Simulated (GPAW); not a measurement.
# PbO (honeycomb monolayer): sheet polarisability

Wanted: the sheet polarisability of PbO (honeycomb monolayer), with cost.

Method: LDA and many-body steps on it, plane waves, in GPAW 26.7.0.

Most raw output is cut from this account.

## (1) The structure

The cell holds 2 atoms: 1 Pb and 1 O. Its edges and angles: a = 3.440 Å, b = 3.440 Å, c = 11.400 Å, α = 90.0°, β = 90.0°, γ = 120.0°. Vacuum lies along c.

Structure file:

```
Pb O
1.0
     3.44046    0.00000    0.00000
    -1.72023    2.97952    0.00000
     0.00000    0.00000   11.40000
Pb O
1 1
Direct
  0.33333 0.66667 0.45656
  0.66667 0.33333 0.54346
```

The structure was relaxed with LDA. The runs that relaxed it are not among those shown. Spin-orbit coupling is left out unless a step names it.

## (2) Empty states on the mesh, 15×15×1 mesh, 155 bands

This step: GPAW 26.7.0; DFT, LDA, plane waves, PAW.

The sums over transitions need many empty states on a uniform mesh; this step solves for them.

File run.py:

```python
import json
import numpy as np
from gpaw.mpi import world
from gpaw import GPAW

calc = GPAW('gs.gpw').fixed_density(kpts={'size': (15, 15, 1), 'gamma': True},
    nbands=180,
    convergence={'bands': 155},
    txt='nscf.txt')
calc.write('full.gpw', mode='all')
res = {}
kpts = calc.get_ibz_k_points()
res['kpts'] = kpts
res['eigenvalues'] = [calc.get_eigenvalues(kpt=k) for k in range(len(kpts))]
res['n_electrons'] = calc.get_number_of_electrons()

if world.rank == 0:
    with open('result.json', 'w') as f:
        json.dump(res, f, default=lambda x: x.tolist())
```

Started as:

```sh
> mpirun -n 4 gpaw python run.py
```

It took 2.3 min on 4 MPI ranks of Arm Neoverse V2, shared host; peak memory 1.2 GiB.

This step gave:

* gap: 2.034 eV
* k of the valence top: 0.3333, 0.3333, 0
* k of the conduction bottom: 0, 0, 0
* least direct gap: 2.565 eV
* k points computed: 27
* lowest point of the top converged band, above the valence top: 67.1173 eV

On this mesh the gap is 2.034 eV.

## (3) RPA response

The response function is computed on a frequency grid, with local fields up to the given cutoff.

This step: linear response, RPA, on LDA, plane waves, PAW.

File run.py:

```python
import json
import numpy as np
from gpaw.mpi import world
from gpaw.response.df import DielectricFunction

df = DielectricFunction('full.gpw',
    ecut=50,
    nbands=155,
    eta=0.2,
    frequencies={'type': 'nonlinear', 'domega0': 0.05, 'omega2': 10.0},
    intraband=False,
    truncation='2D',
    txt='df.txt')
res = {'optical': {}, 'eels': []}
for d in 'x':
    y0, y = df.get_polarizability(direction=d, xc='RPA', filename=None)
    res['optical'][d] = [y0.real, y0.imag, y.real, y.imag]
res['w'] = df.get_frequencies()
for q_c in [[0.0666666667, 0, 0], [0.2, 0, 0], [0.4666666667, 0, 0], [0.8, 0, 0], [1.2, 0, 0]]:
    res['eels'].append(df.get_eels_spectrum(q_c=q_c, xc='RPA', filename=None))

if world.rank == 0:
    with open('result.json', 'w') as f:
        json.dump(res, f, default=lambda x: x.tolist())
```

Started as:

```sh
> mpirun -n 4 gpaw python run.py
```

It took 85 s on 4 MPI ranks; peak memory 1.8 GiB; 5.7 min of CPU time.

Numbers from this step:

```
static polarisability of the sheet (Å) : 1.810
the same without local fields          : 2.060
```

The static value is 1.81.

The Im polarisability of the sheet has structure finer than the step of the table below, so its rows give means over 1 eV, whole bins alone (the curve runs from 0 to 39.8 eV). Peaks (eV: height): xx, no local fields 3.4: 3.13, 5.4: 4.06; xx, local fields 3.6: 2.74, 5.4: 3.54.

RPA, broadening 0.2 eV. The Im polarisability of the sheet by photon energy; means over each step:

| photon energy (eV) | xx, no local fields (Å) | xx, local fields (Å) |
| --- | --- | --- |
| 1 | 0.0542 | 0.0447 |
| 2 | 0.266 | 0.208 |
| 3 | 2.16 | 1.71 |
| 4 | 2.02 | 1.88 |
| 5 | 3.04 | 2.58 |
| 6 | 2.46 | 2.34 |
| 7 | 1.22 | 1.14 |
| 8 | 1.16 | 1.05 |
| 9 | 0.848 | 0.800 |
| 10 | 0.884 | 0.786 |
| 11 | 0.565 | 0.585 |
| 12 | 0.343 | 0.321 |
| 13 | 0.335 | 0.301 |
| 14 | 0.286 | 0.260 |
| 15 | 0.250 | 0.216 |
| 16 | 0.201 | 0.198 |
| 17 | 0.176 | 0.162 |
| 18 | 0.213 | 0.185 |
| 19 | 0.204 | 0.177 |
| 20 | 0.201 | 0.165 |
| 21 | 0.208 | 0.178 |
| 22 | 0.176 | 0.158 |
| 23 | 0.195 | 0.170 |
| 24 | 0.163 | 0.172 |
| 25 | 0.101 | 0.107 |
| 26 | 0.0886 | 0.0884 |
| 27 | 0.0934 | 0.0911 |
| 28 | 0.109 | 0.109 |
| 29 | 0.0846 | 0.0884 |
| 30 | 0.0794 | 0.0792 |
| 31 | 0.0829 | 0.0793 |
| 32 | 0.0807 | 0.0765 |
| 33 | 0.0805 | 0.0747 |
| 34 | 0.0822 | 0.0744 |
| 35 | 0.0901 | 0.0778 |
| 36 | 0.0872 | 0.0743 |
| 37 | 0.0775 | 0.0699 |
| 38 | 0.0699 | 0.0623 |
| 39 | 0.0755 | 0.0675 |

## (4) RPA response, local-field cutoff (15×15×1 mesh, 155 bands, screening to 15 eV, broadening 0.2 eV)

run.py: that of step 3 with these lines changed.

```diff
@@ -6,3 +6,3 @@
 df = DielectricFunction('full.gpw',
-    ecut=50,
+    ecut=15,
     nbands=155,
@@ -18,3 +18,3 @@
 res['w'] = df.get_frequencies()
-for q_c in [[0.0666666667, 0, 0], [0.2, 0, 0], [0.4666666667, 0, 0], [0.8, 0, 0], [1.2, 0, 0]]:
+for q_c in [[0.4666666667, 0, 0]]:
     res['eels'].append(df.get_eels_spectrum(q_c=q_c, xc='RPA', filename=None))
```

Started as:

```sh
> mpirun -n 4 gpaw python run.py
```

Wall time 25 s (4 MPI ranks); peak memory 1.4 GiB; 98 s of CPU time.

This step gave:

| Quantity | Value |
| --- | --- |
| static polarisability of the sheet (Å) | 2.060 |
| the same without local fields | 2.060 |

The static value is 2.06.

## (5) RPA response, fewer bands (15×15×1 mesh, 15 bands, screening to 50 eV, broadening 0.2 eV)

run.py: that of step 4 with these lines changed.

```diff
@@ -6,4 +6,4 @@
 df = DielectricFunction('full.gpw',
-    ecut=15,
-    nbands=155,
+    ecut=50,
+    nbands=15,
     eta=0.2,
@@ -18,3 +18,3 @@
 res['w'] = df.get_frequencies()
-for q_c in [[0.4666666667, 0, 0]]:
+for q_c in []:
     res['eels'].append(df.get_eels_spectrum(q_c=q_c, xc='RPA', filename=None))
```

Started as:

```sh
> mpirun -n 4 gpaw python run.py
```

The job ended after 3.8 s (4 MPI ranks; peak memory 0.6 GiB).

Numbers from this step:

| Item | Value |
| --- | --- |
| static polarisability of the sheet (Å) | 1.720 |
| the same without local fields | 1.920 |

## (6) RPA response, scissors (15×15×1 mesh, 155 bands, screening to 50 eV, broadening 0.2 eV)

run.py: that of step 5 with these lines changed.

```diff
@@ -7,3 +7,3 @@
     ecut=50,
-    nbands=15,
+    nbands=155,
     eta=0.2,
@@ -12,2 +12,3 @@
     truncation='2D',
+    eshift=0.5,
     txt='df.txt')
```

Started as:

```sh
> mpirun -n 4 gpaw python run.py
```

Wall time 11 s (4 MPI ranks); peak memory 1.6 GiB.

This step gave:

```
static polarisability of the sheet (Å) : 1.649
the same without local fields          : 1.866
```

The static value is 1.65.

The Im polarisability of the sheet has structure finer than the step of the table below, so its rows give means over 1 eV, whole bins alone (the curve runs from 0 to 39.8 eV). Peaks (eV: height): xx, no local fields 4.0: 3.11, 5.8: 3.87; xx, local fields 4.2: 2.72, 6.0: 3.48.

RPA, broadening 0.2 eV. The Im polarisability of the sheet by photon energy; means over each step:

| photon energy (eV) | xx, no local fields (Å) | xx, local fields (Å) |
| --- | --- | --- |
| 1 | 0.0348 | 0.0292 |
| 2 | 0.114 | 0.0936 |
| 3 | 0.965 | 0.730 |
| 4 | 2.67 | 2.33 |
| 5 | 1.97 | 1.72 |
| 6 | 3.33 | 2.99 |
| 7 | 1.60 | 1.53 |
| 8 | 1.18 | 1.08 |
| 9 | 0.998 | 0.938 |
| 10 | 0.802 | 0.722 |
| 11 | 0.821 | 0.795 |
| 12 | 0.392 | 0.392 |
| 13 | 0.331 | 0.302 |
| 14 | 0.322 | 0.293 |
| 15 | 0.259 | 0.227 |
| 16 | 0.230 | 0.216 |
| 17 | 0.177 | 0.171 |
| 18 | 0.199 | 0.177 |
| 19 | 0.213 | 0.184 |
| 20 | 0.193 | 0.166 |
| 21 | 0.214 | 0.176 |
| 22 | 0.192 | 0.172 |
| 23 | 0.179 | 0.155 |
| 24 | 0.192 | 0.182 |
| 25 | 0.127 | 0.141 |
| 26 | 0.0921 | 0.0934 |
| 27 | 0.0883 | 0.0874 |
| 28 | 0.105 | 0.103 |
| 29 | 0.0984 | 0.101 |
| 30 | 0.0788 | 0.0817 |
| 31 | 0.0816 | 0.0792 |
| 32 | 0.0823 | 0.0787 |
| 33 | 0.0807 | 0.0758 |
| 34 | 0.0810 | 0.0745 |
| 35 | 0.0867 | 0.0766 |
| 36 | 0.0895 | 0.0766 |
| 37 | 0.0831 | 0.0727 |
| 38 | 0.0712 | 0.0654 |
| 39 | 0.0737 | 0.0649 |

## (7) RPA response, unknown integration mode (15×15×1 mesh, 155 bands, screening to 30 eV, broadening 0.2 eV)

run.py: that of step 6 with these lines changed.

```diff
@@ -6,3 +6,3 @@
 df = DielectricFunction('full.gpw',
-    ecut=50,
+    ecut=30,
     nbands=155,
@@ -12,3 +12,3 @@
     truncation='2D',
-    eshift=0.5,
+    integrationmode='gaussian',
     txt='df.txt')
```

Started as:

```sh
> mpirun -n 4 gpaw python run.py
```

The job ended after 12 s (4 MPI ranks; peak memory 0.63 GiB).

The run stopped with an error after 12 s.

The program's words: ValueError: Integration mode "gaussian" not implemented.

The fault put into this input: unknown integration mode.

## (8) The runs together

Times are wall times on 4 MPI ranks of Arm Neoverse V2, shared host, good to a factor of about two.

The polarisability of a sheet is α = (ε − 1) L / 4π, with L the height of the cell, and does not depend on L.

```
                                                                                              run  static polarisability (Å)  without local fields   time
                                                                                     RPA response                       1.81                  2.06   85 s
RPA response, local-field cutoff (15×15×1 mesh, 155 bands, screening to 15 eV, broadening 0.2 eV)                       2.06                  2.06   25 s
        RPA response, fewer bands (15×15×1 mesh, 15 bands, screening to 50 eV, broadening 0.2 eV)                       1.72                  1.92  3.8 s
          RPA response, scissors (15×15×1 mesh, 155 bands, screening to 50 eV, broadening 0.2 eV)                       1.65                  1.87   11 s
```

## (9) What came out

- RPA response: static polarisability (Å) 1.81
- RPA response, local-field cutoff (15×15×1 mesh, 155 bands, screening to 15 eV, broadening 0.2 eV): static polarisability (Å) 2.06
- RPA response, fewer bands (15×15×1 mesh, 15 bands, screening to 50 eV, broadening 0.2 eV): static polarisability (Å) 1.72
- RPA response, scissors (15×15×1 mesh, 155 bands, screening to 50 eV, broadening 0.2 eV): static polarisability (Å) 1.65

**Reading.** In the optical limit the electronic static polarisability (Å) is 1.81, against 2.06 without local fields. RPA response, local-field cutoff (15×15×1 mesh, 155 bands, screening to 15 eV, broadening 0.2 eV): static polarisability (Å) = 2.06. RPA response, fewer bands (15×15×1 mesh, 15 bands, screening to 50 eV, broadening 0.2 eV): static polarisability (Å) = 1.72. RPA response, scissors (15×15×1 mesh, 155 bands, screening to 50 eV, broadening 0.2 eV): static polarisability (Å) = 1.65. ε(0) converges slowly with a Γ-centred mesh, and this one is not shown settled. Unless a shift is named, the levels are those of the density functional, and only a kernel with a long-range part can bind an exciton.

[Paths, hosts, dates, memory and timing lines, banners, echoed tables and standing remarks are left out of the program output.]

[Logs are printed without paths, hosts, clocks, repeated set-up lines and the standing remarks that a program may print on its own settings, such as how far it seeks lower states.]

[Runs of the session that timed out or met a known fault of the program may be left out.]

[Hosts, paths, dates, database ids (printed as entryN), source tags and the programs' standing remarks are cut or masked in the printed files.]
